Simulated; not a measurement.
**(KCl)2(NaI)1 [001] superlattice, started as rocksalt type: phonon inputs changed**

Which inputs matter for the phonons of (KCl)2(NaI)1 [001] superlattice, started as rocksalt type, and which break the run?

Calculated with an electronic-structure code; DFT PBE, scalar-relativistic, plane waves, PAW.

The structure was built from a prototype and need not be the compound's stable phase.

### 1. Set-up

Symmetry: I4/mmm, No. 139, tetragonal system. Conventional cell: a = 4.526 Å, b = 4.526 Å, c = 19.676 Å, α = 90.00°, β = 90.00°, γ = 90.00°. Cl has 5 K at 3.18 to 3.21 Å and 1 Na at 3.23 Å nearest. Nearest to I lie 4 Na at 3.20 Å and 2 K at 3.43 Å. K has 5 Cl at 3.18 to 3.21 Å and 1 I at 3.43 Å nearest. Nearest to Na lie 4 I at 3.20 Å and 2 Cl at 3.23 Å. Farther neighbours and most contacts between anions are not listed.

### 2. Zone-centre response

The cell comes from relaxations at this level that are not shown. The zone centre is the only wavevector solved here; it holds the modes that light can see, as far as symmetry allows. The response to a homogeneous field gives the Born charges and the dielectric tensor, and its change with displacement the Raman tensors.

input.yaml

```yaml
crystal:
  lattice:
    - [3.2007007327, 3.2007007327, 0.0]
    - [-3.2007007327, 3.2007007327, 0.0]
    - [3.2007007327, 0.0, 9.8380085086]
  atoms:
    - { symbol: Cl, position: [0.5024928553, 0.4975071447, -0.0049857106] }
    - { symbol: Cl, position: [0.830840478, 0.169159522, 0.3383190439] }
    - { symbol: I, position: [0.1666666667, 0.8333333333, 0.6666666667] }
    - { symbol: K, position: [-0.0075028515, 0.0075028515, 0.015005703] }
    - { symbol: K, position: [0.3408361848, 0.6591638152, 0.3183276304] }
    - { symbol: Na, position: [0.6666666667, 0.3333333333, 0.6666666667] }
kpoints:
  mp_grid: { grid: [4, 4, 4] }
hamiltonian:
  xc: pbe
scf:
  occupations: { method: fixed }
output:
  eigenvalues: true
phonons:
  method: dfpt
  dielectric: true
  rigid_motions: translations
  raman: true
```

On the command line:

```sh
dft run input.yaml --threads 8 --pin off --max-ram 14336MiB --backend cpu --events-out ev --progress --plain --runs-dir out
```

Numbers of over 12 decimals in the logs are rounded to 6 here.

The program printed:

```text
Warning: crystal.symmetry: narrowed to the stabiliser of the run's FFT grids — unitary ops 16 → 4. A phonons.method: dfpt run fills in the rows of the dynamical matrix that it does not solve by its symmetry operations, which is exact only for operations that map its FFT grids onto themselves: filled in by any other, the frequencies could depend on the order in which like atoms are typed, or, by more than the grids' own error, on where the crystal sits among the grids' points. Excluded: 12 operations. The run can therefore solve more perturbations, solve them on more k-points, or both, and cost more. [rest of the remark cut]
Engine: dft, x86_64-unknown-linux-gnu
Pseudopotentials: kind: paw
Pseudopotential: Cl, paw, valence charge 7, recommended cutoff 420 eV (normal), Cl.paw
Pseudopotential: I, paw, valence charge 17, recommended cutoff 420 eV (normal), I.paw
Pseudopotential: K, paw, valence charge 9, recommended cutoff 420 eV (normal), K.paw
Pseudopotential: Na, paw, valence charge 9, recommended cutoff 420 eV (normal), Na.paw
Functional definition: PBE
  parameter kappa = 0.804
  parameter beta = 0.066725
  exchange = pbe_x(kappa = kappa, mu = beta*pi^2/3)
  correlation = pbe_c(beta = beta)
Crystal: 6 atoms, lattice volume = 201.571 Å³
Basis set: ecut = 420 eV, 3945 PW (Γ), exchange–correlation on 72×72×144 points (8 copies of the dense FFT grid, shifted against one another)
Bands: 35, of which v1, the nominal top of the filled ones, is band 29 counted from 1 (28 counted from 0)
Symmetry: 16 space group operations
k-points: 36 of 64 (irreducible under 1 space group operation, time reversal used)
Non-local potential: Cl, projectors of the file, l = 0: 2, l = 1: 2, l = 2: 2
Non-local potential: I, projectors of the file, l = 0: 2, l = 1: 2, l = 2: 2, l = 3: 2
Non-local potential: K, projectors of the file, l = 0: 3, l = 1: 2, l = 2: 2
Non-local potential: Na, projectors of the file, l = 0: 3, l = 1: 2, l = 2: 1
PAW form: soft (Blöchl's): semilocal exchange-correlation on the pseudo side does not see the compensation charge
PAW one-centre angular grid: Cl, 110 points (default); XC on 64 Gauss nodes
PAW one-centre angular grid: I, 590 points (default); XC on 64 Gauss nodes
PAW one-centre angular grid: K, 110 points (default); XC on 64 Gauss nodes
PAW one-centre angular grid: Na, 110 points (default); XC on 64 Gauss nodes
Initial density: superposition of atomic densities (neutral atoms: chi_scale 0, normalization atom), corrected by the library's trained network
Initial wavefunctions: pseudopotential atomic-orbital guess
Functional: x = pbe(κ = 0.804, μ = 0.219515), c = pbe(β = 0.066725)
SCF iter   1: F=—  HF=-14244.220406 eV  |F-HF|=—  |Δ(HF+E_count)|=         —  Δρ=4.23e-4  dr2=1.88e-3  ethr=1.77e-3  ⟨swp⟩=5.9  Hψ=4599  notcnv=0  defer=136
preconditioner: auto → Resta (q_TF=auto, 2.217 Å⁻¹)  ε∞=2.5  [insulator: Δε(μ)=4.103 eV  Ē_g=12.977 eV  n_scr=42 (ndim 8)  ℏωp=15.7 eV  f_vac=0.105  ε∞_Penn≈2.5]
SCF iter   2: F=—  HF=-14244.217146 eV  |F-HF|=—  |Δ(HF+E_count)|=   3.26e-3  Δρ=2.91e-4  dr2=4.90e-4  ethr=3.23e-6  ⟨swp⟩=3.3  Hψ=2792  notcnv=0  defer=143
SCF iter   3: F=—  HF=-14244.217028 eV  |F-HF|=—  |Δ(HF+E_count)|=   1.19e-4  Δρ=1.14e-4  dr2=1.03e-4  ethr=8.44e-7  ⟨swp⟩=2.1  Hψ=2280  notcnv=0  defer=143
SCF iter   4: F=—  HF=-14244.217015 eV  |F-HF|=—  |Δ(HF+E_count)|=   1.22e-5  Δρ=5.86e-5  dr2=1.06e-5  ethr=1.77e-7  ⟨swp⟩=2.0  Hψ=1615  notcnv=0  defer=143
SCF iter   5: F=—  HF=-14244.217010 eV  |F-HF|=—  |Δ(HF+E_count)|=   5.42e-6  Δρ=1.35e-5  dr2=4.43e-7  ethr=1.82e-8  ⟨swp⟩=2.0  Hψ=2204  notcnv=0  defer=143
SCF iter   6: F=—  HF=-14244.217151 eV  |F-HF|=—  |Δ(HF+E_count)|=   1.41e-4  Δρ=6.89e-6  dr2=5.25e-8  ethr=7.64e-10  ⟨swp⟩=2.0  Hψ=2241  notcnv=0  defer=141
SCF iter   7: F=—  HF=-14244.217151 eV  |F-HF|=—  |Δ(HF+E_count)|=   1.20e-8  Δρ=2.38e-6  dr2=8.24e-9  ethr=9.05e-11  ⟨swp⟩=2.3  Hψ=2015  notcnv=0  defer=141
SCF iter   8: F=—  HF=-14244.217151 eV  |F-HF|=—  |Δ(HF+E_count)|=  9.13e-10  Δρ=3.29e-7  dr2=2.32e-10  ethr=1.42e-11  ⟨swp⟩=2.0  Hψ=2203  notcnv=0  defer=141
SCF iter   9: F=-14244.217151 eV  HF=-14244.217151 eV  |F-HF|=1.82e-12  |Δ(HF+E_count)|=  8.73e-11  Δρ=9.19e-8  dr2=1.47e-11  ethr=1.00e-12  ⟨swp⟩=17.4  Hψ=9755  notcnv=0
SCF 1 converged in 9 iterations: F = -14244.217151 eV  dr2 = 1.47e-11
  greatest PAW one-centre occupation: 0.999 electrons in one spin orbital (limit 2), on the Na atom at site 5 (counted from 0), in its partial waves of l = 0
NSCF: frozen V_eff on 3 k-points
DFPT response loops at Γ: preconditioner auto → Resta (q_TF=auto, 2.217 Å⁻¹)  ε∞=3.8 (no band partly filled); β = 1.00, the filter's whole step (`scf.mixing.beta` (0.50) is not read by the response loops at its default; to damp them type it under 1.00, their step now; it binds the ground state too); Broyden in place of MSR1
── the response to a field inside a basis, on 8×8×4 k-points: an SCF that follows is theirs, and a resumed run solves both again ──
Bands: 30, of which v1, the nominal top of the filled ones, is band 29 counted from 1 (28 counted from 0)
k-points: 72 of 256 (irreducible under 4 space group operations)
Initial density: handed on by an earlier stage of this run
Initial wavefunctions: pseudopotential atomic-orbital guess (no wavefunctions were taken with the density)
Eigensolver: Dense (72 Hₖ)
SCF iter   1: F=—  HF=-14244.174880 eV  |F-HF|=—  |Δ(HF+E_count)|=         —  Δρ=1.86e-4  dr2=2.41e-5  ethr=1.00e-1
preconditioner: auto → Resta (q_TF=auto, 2.217 Å⁻¹)  ε∞=2.7  [insulator: Δε(μ)=4.281 eV  Ē_g=11.895 eV  n_scr=42 (ndim 8)  ℏωp=15.7 eV  f_vac=0.104  ε∞_Penn≈2.7]
SCF iter   2: F=—  HF=-14244.174893 eV  |F-HF|=—  |Δ(HF+E_count)|=   1.31e-5  Δρ=9.74e-5  dr2=6.82e-6  ethr=4.16e-8
SCF iter   3: F=—  HF=-14244.174899 eV  |F-HF|=—  |Δ(HF+E_count)|=   5.82e-6  Δρ=6.70e-6  dr2=8.88e-8  ethr=1.18e-8
SCF iter   4: F=—  HF=-14244.174899 eV  |F-HF|=—  |Δ(HF+E_count)|=   5.66e-8  Δρ=2.01e-6  dr2=1.17e-8  ethr=1.53e-10
SCF iter   5: F=—  HF=-14244.174899 eV  |F-HF|=—  |Δ(HF+E_count)|=   6.30e-9  Δρ=3.94e-7  dr2=4.42e-10  ethr=2.01e-11
SCF iter   6: F=-14244.174899 eV  HF=-14244.174899 eV  |F-HF|=1.64e-11  |Δ(HF+E_count)|=  8.57e-10  Δρ=1.42e-7  dr2=3.38e-11  ethr=1.00e-12
SCF 1 converged in 6 iterations: F = -14244.174899 eV  dr2 = 3.38e-11
DFPT response loops at Γ: preconditioner auto → Resta (q_TF=auto, 2.217 Å⁻¹)  ε∞=3.7 (no band partly filled); β = 1.00, the filter's whole step (`scf.mixing.beta` (0.50) is not read by the response loops at its default; to damp them type it under 1.00, their step now; it binds the ground state too); Broyden in place of MSR1
DFPT response loops at Γ: mixed as the last ones told, above
WARN: field response: ε∞ stands inside a basis, on 8×8×4 points; the force constants stand on the 4×4×4 k-mesh, whose period is 12.10 times the interband length at k = (0.0000, 0.0000, 0.0000), direct gap 4.134 eV, under 14: take them and everything formed from them as unconverged, and compare with a denser kpoints.mp_grid
SCF converged after 9 iterations
Free energy (F): -14244.217151 eV
Harris-Foulkes:  -14244.217151 eV  (|F-HF|=1.82e-12)
Internal energy: -14244.217151 eV  (E = F + TS)
E sigma→0 (E₀):  -14244.217151 eV
Fermi energy:    1.671061 eV
--- Per-component energies (eV) ---
  E_band       = -904.737758
  E_kinetic    = 1140.975693
  E_local      = -5507.701849  (includes V_loc(G=0)·N_el)
  E_nonlocal   = 107.032049
  E_hartree    = 2309.602624
  E_xc         = -653.226675
  E_vxc        = -754.500150  (∫ρ·V_xc dr)
  E_paw        = -7962.742426  (= ΣΔE_a)
  E_vpaw       = -509.748754  (= ΣTr[D̂ρ^β])
  E_aug_tail   = 0.000136  (compensation charges beyond the density's cutoff)
  E_ewald      = -3678.156704
  E_smearing   = -0.000000  (= −TS)
  E_closure    = -0.000000  (closes the sum)
  Σ components = -14244.217151   (vs F -14244.217151, Δ=0.00e0)
--- Band table (eV; the first three rows and the last of 36) ---
  k-point 0: bands = [... 25 lower, 0.8731, 1.3722, 1.5931, 1.5931, 5.7273, 7.2835, 7.7584, 7.9685, ... 2 higher]
  k-point 1: bands = [... 25 lower, 0.8903, 1.2405, 1.5884, 1.5884, 5.9321, 7.0496, 7.6100, 8.2543, ... 2 higher]
  k-point 2: bands = [... 25 lower, 0.9028, 1.0687, 1.5836, 1.5836, 6.2545, 6.7174, 7.5359, 8.1920, ... 2 higher]
  k-point 35: bands = [... 25 lower, 0.6221, 0.7414, 0.8455, 1.3331, 6.8514, 7.4824, 8.0853, 8.3097, ... 2 higher]
--- Phonons (Γ-DFPT): 12 representative perturbations + reference, on 36 of 64 k-points (Σ response iterations 46) ---
  ASR residual: 5.835e-4 → 0.000e0 eV/Å²; symmetrization residual: 4.996e-6 eV/Å²
  The last average, over the group as it would stand without the narrowing to the FFT grids, took up to 1.147e-6 eV/Å² of the zone centre's force constants
  ASR residual per site (eV/Å²): 1.96e-4 1.96e-4 1.50e-4 9.22e-5 9.22e-5 5.84e-4
  Γ frequencies (cm⁻¹): -49.50 0.00 0.00 0.00 36.41 36.41 51.83 51.83 93.61 111.09 121.11 121.11 123.42 123.42 128.29 128.29 134.35 135.46
  ε∞ (high-frequency dielectric tensor):
        2.608578     0.000000     0.000000
        0.000000     2.608578     0.000000
        0.000000     0.000000     2.543187
  softest optical mode at Γ: -49.50 cm⁻¹; the repairs (sum rule, projections) moved no ω² at Γ by more than (2.87 cm⁻¹)²
  Born effective charges Z* (e; rows j = field, columns β = displacement):
    site 0:
        -1.16516    0.00000    0.00000
         0.00000   -1.16516   -0.00000
         0.00000   -0.00000   -1.25468
    site 1:
        -1.16516    0.00000   -0.00000
        -0.00000   -1.16516   -0.00000
        -0.00000   -0.00000   -1.25468
    site 2:
        -1.15975   -0.00000    0.00000
         0.00000   -1.15975   -0.00000
        -0.00000   -0.00000   -0.84175
    site 3:
         1.11603   -0.00000    0.00000
        -0.00000    1.11603    0.00000
         0.00000    0.00000    1.19355
    site 4:
         1.11603   -0.00000   -0.00000
        -0.00000    1.11603    0.00000
        -0.00000    0.00000    1.19355
    site 5:
         1.25801   -0.00000   -0.00000
        -0.00000    1.25801    0.00000
         0.00000    0.00000    0.96401
  Z* charge neutrality: 7.525e-3 e pre-enforcement
  solved inside a basis spanned on kpoints, on 8×8×4 k-points: ε∞ is read to err by 8.1e-3, Z* by 2.0e-2 e (field_mesh: kpoints solves on kpoints); Z* is corrected for what the basis lacks
  Raman tensors (in the event stream and the table raman_tensors.tsv): an entry may err by 4.0e-2 Å², one of the second-order susceptibility by 3.2e-19 pm/V (basis, points and sum rule); their sum over the sites missed zero by 1.110e-16 Å² ahead of its enforcement
  optical modes at Γ without the LO–TO term, one row a degenerate level:
      ω (cm⁻¹)  modes    IR ((D/Å)²/amu)  static Raman (Å⁴/amu)  depolarisation
        -49.50      1             2.2924                 0.0000               —
         36.41      2             0.0584                 0.0000               —
         51.83      2             0.0000                 0.0373           0.750
         93.61      1             0.0374                 0.0000               —
        111.09      1             0.0000                 0.0360           0.141
        121.11      2             4.8558                 0.0000               —
        123.42      2             0.0000                 0.1045           0.750
        128.29      2             5.2251                 0.0000               —
        134.35      1             0.0000                 0.4995           0.009
        135.46      1             2.4618                 0.0000               —
  optical modes at Γ + LO–TO along q̂ = [1.0000, 0.0000, 0.0000]:
      ω (cm⁻¹)  modes    IR ((D/Å)²/amu)  static Raman (Å⁴/amu)  depolarisation
        -49.50      1             2.2924                 0.0000               —
         36.41      1             0.0292                 0.0000               —
         37.07      1             0.0049                 0.0000               —
         51.83      2             0.0000                 0.0373           0.750
         93.61      1             0.0374                 0.0000               —
        111.09      1             0.0000                 0.0360           0.141
        121.11      1             2.4279                 0.0000               —
        123.42      2             0.0000                 0.1045           0.750
        124.46      1             0.0095                 0.0000               —
        128.29      1             2.6125                 0.0000               —
        134.35      1             0.0000                 0.4995           0.009
        135.46      1             2.4618                 0.0000               —
        190.13      1             5.0552                 0.0000               —
  optical modes at Γ + LO–TO along q̂ = [0.0000, 1.0000, 0.0000]:
      ω (cm⁻¹)  modes    IR ((D/Å)²/amu)  static Raman (Å⁴/amu)  depolarisation
        -49.50      1             2.2924                 0.0000               —
         36.41      1             0.0292                 0.0000               —
         37.07      1             0.0049                 0.0000               —
         51.83      2             0.0000                 0.0373           0.750
         93.61      1             0.0374                 0.0000               —
        111.09      1             0.0000                 0.0360           0.141
        121.11      1             2.4279                 0.0000               —
        123.42      2             0.0000                 0.1045           0.750
        124.46      1             0.0095                 0.0000               —
        128.29      1             2.6125                 0.0000               —
        134.35      1             0.0000                 0.4995           0.009
        135.46      1             2.4618                 0.0000               —
        190.13      1             5.0552                 0.0000               —
  optical modes at Γ + LO–TO along q̂ = [0.0000, 0.0000, 1.0000]:
      ω (cm⁻¹)  modes    IR ((D/Å)²/amu)  static Raman (Å⁴/amu)  depolarisation
         36.41      2             0.0584                 0.0000               —
         51.83      2             0.0000                 0.0373           0.750
         56.16      1             0.6810                 0.0000               —
         94.27      1             0.0238                 0.0000               —
        111.09      1             0.0000                 0.0360           0.141
        121.11      2             4.8558                 0.0000               —
        123.42      2             0.0000                 0.1045           0.750
        128.29      2             5.2251                 0.0000               —
        134.35      1             0.0000                 0.4995           0.009
        180.43      1             4.0869                 0.0000               —
```

Elapsed: 3.7 min, on 8 threads of Intel Xeon Platinum 8488C (Sapphire Rapids), shared host; peak memory 3.6 GiB; 27 min of CPU time.

A gap read on the k-mesh alone can miss the band edges.

Numbers from this step:

* gap on the k-mesh: 4.056 eV
* volume per atom: 33.60 Å³
* sum-rule residual before enforcement: 5.84e-4 eV/Å²
* miss of the charge sum rule: 0.007525 e
* estimated error of the dielectric tensor: 0.008088
* estimated error of the Born charges: 0.01970 e
* point group: 4/mmm
* highest optical mode at the zone centre (no LO-TO term): 135.5 cm⁻¹
* lowest optical zone-centre mode: -49.5 cm⁻¹
* mean high-frequency dielectric constant: 2.587
* largest Born charge (third of the trace): -1.195 e
* top of the zone-centre spectrum with the field: 190.1 cm⁻¹

Without the LO-TO term. Patterns of degenerate modes are one choice out of their space. Modes at Γ, with each element's share of the kinetic energy (negative means imaginary):

| mode | frequency (cm⁻¹) | symmetry | Cl % | I % | K % | Na % |
| --- | --- | --- | --- | --- | --- | --- |
| 1 | -49.5 | A2u | 23 | 0 | 0 | 77 |
| 2 | 0.0 | acoustic | 24 | 42 | 26 | 8 |
| 3 | 0.0 | acoustic | 24 | 42 | 26 | 8 |
| 4 | 0.0 | acoustic | 24 | 42 | 26 | 8 |
| 5 | 36.4 | Eu | 19 | 45 | 31 | 4 |
| 6 | 36.4 | Eu | 19 | 45 | 31 | 4 |
| 7 | 51.8 | Eg | 43 | 0 | 57 | 0 |
| 8 | 51.8 | Eg | 43 | 0 | 57 | 0 |
| 9 | 93.6 | A2u | 27 | 56 | 9 | 8 |
| 10 | 111.1 | A1g | 87 | 0 | 13 | 0 |
| 11 | 121.1 | Eu | 55 | 1 | 42 | 2 |
| 12 | 121.1 | Eu | 55 | 1 | 42 | 2 |
| 13 | 123.4 | Eg | 57 | 0 | 43 | 0 |
| 14 | 123.4 | Eg | 57 | 0 | 43 | 0 |
| 15 | 128.3 | Eu | 2 | 11 | 0 | 86 |
| 16 | 128.3 | Eu | 2 | 11 | 0 | 86 |
| 17 | 134.3 | A1g | 13 | 0 | 87 | 0 |
| 18 | 135.5 | A2u | 27 | 2 | 65 | 7 |

Displacements in mode 1 (-49.5 cm⁻¹), the largest set to 1:
```
Cl1  0.00  0.00 -0.31
Cl2  0.00  0.00 -0.31
I3   0.00  0.00  0.00
K4   0.00  0.00 -0.01
K5   0.00  0.00 -0.01
Na6  0.00  0.00  1.00
```

Displacements in mode 18 (135.5 cm⁻¹), the largest set to 1:
```
Cl1  0.00  0.00 -0.67
Cl2  0.00  0.00 -0.67
I3   0.00  0.00 -0.13
K4   0.00  0.00  1.00
K5   0.00  0.00  1.00
Na6  0.00  0.00 -0.61
```

Before it was imposed, the acoustic sum rule was missed by 5.8e-4 eV/Å² and the charge sum rule by 0.0075 e. Small misses are needed for a sound result but don't prove that mesh and cutoff are converged. The lowest optical mode is imaginary, 49.5i cm⁻¹, so the energy falls along it.

The log warns of the k mesh: “the force constants stand on the 4×4×4 k-mesh, whose period is 12.10 times the interband length at k = (0.0000, 0.0000, 0.0000), direct gap 4.134 eV, under 14: take them and everything formed from them as unconverged”.

### 3. Test: Raman by displacements

The change under test: Raman by displacements. Against the base run the input also has a cap on SCF iterations.

input.yaml: that of step 2 with these lines changed.

```diff
@@ -18,2 +18,3 @@
   occupations: { method: fixed }
+  max_iter: 70
 output:
@@ -21,5 +22,6 @@
 phonons:
-  method: dfpt
+  method: fd
   dielectric: true
   rigid_motions: translations
+  supercell: [1, 1, 1]
   raman: true
```

The program printed:

```text
Error: invalid value for `phonons.raman`: set with method: fd — Raman tensors are formed of the response to a field inside a basis, which finite displacements do not solve; remove raman or use method: dfpt
```

Wall time 0.02 s (8 threads); peak memory 0.044 GiB.

The input was rejected at the start.

The program's message: “Error: invalid value for `phonons.raman`: set with method: fd — Raman tensors are formed of the response to a field inside a basis, which finite displacements do not solve; remove raman or use method: …”

The fault put into the input: Raman tensors asked of finite displacements.

[end of part 1 of 2]

[Logs are printed without paths, hosts, clocks, repeated set-up lines and the standing remarks that a program may print on its own settings, such as how far it seeks lower states.]

[Hosts, paths, dates, database ids (printed as entryN), source tags and the programs' standing remarks are cut or masked in the printed files.]
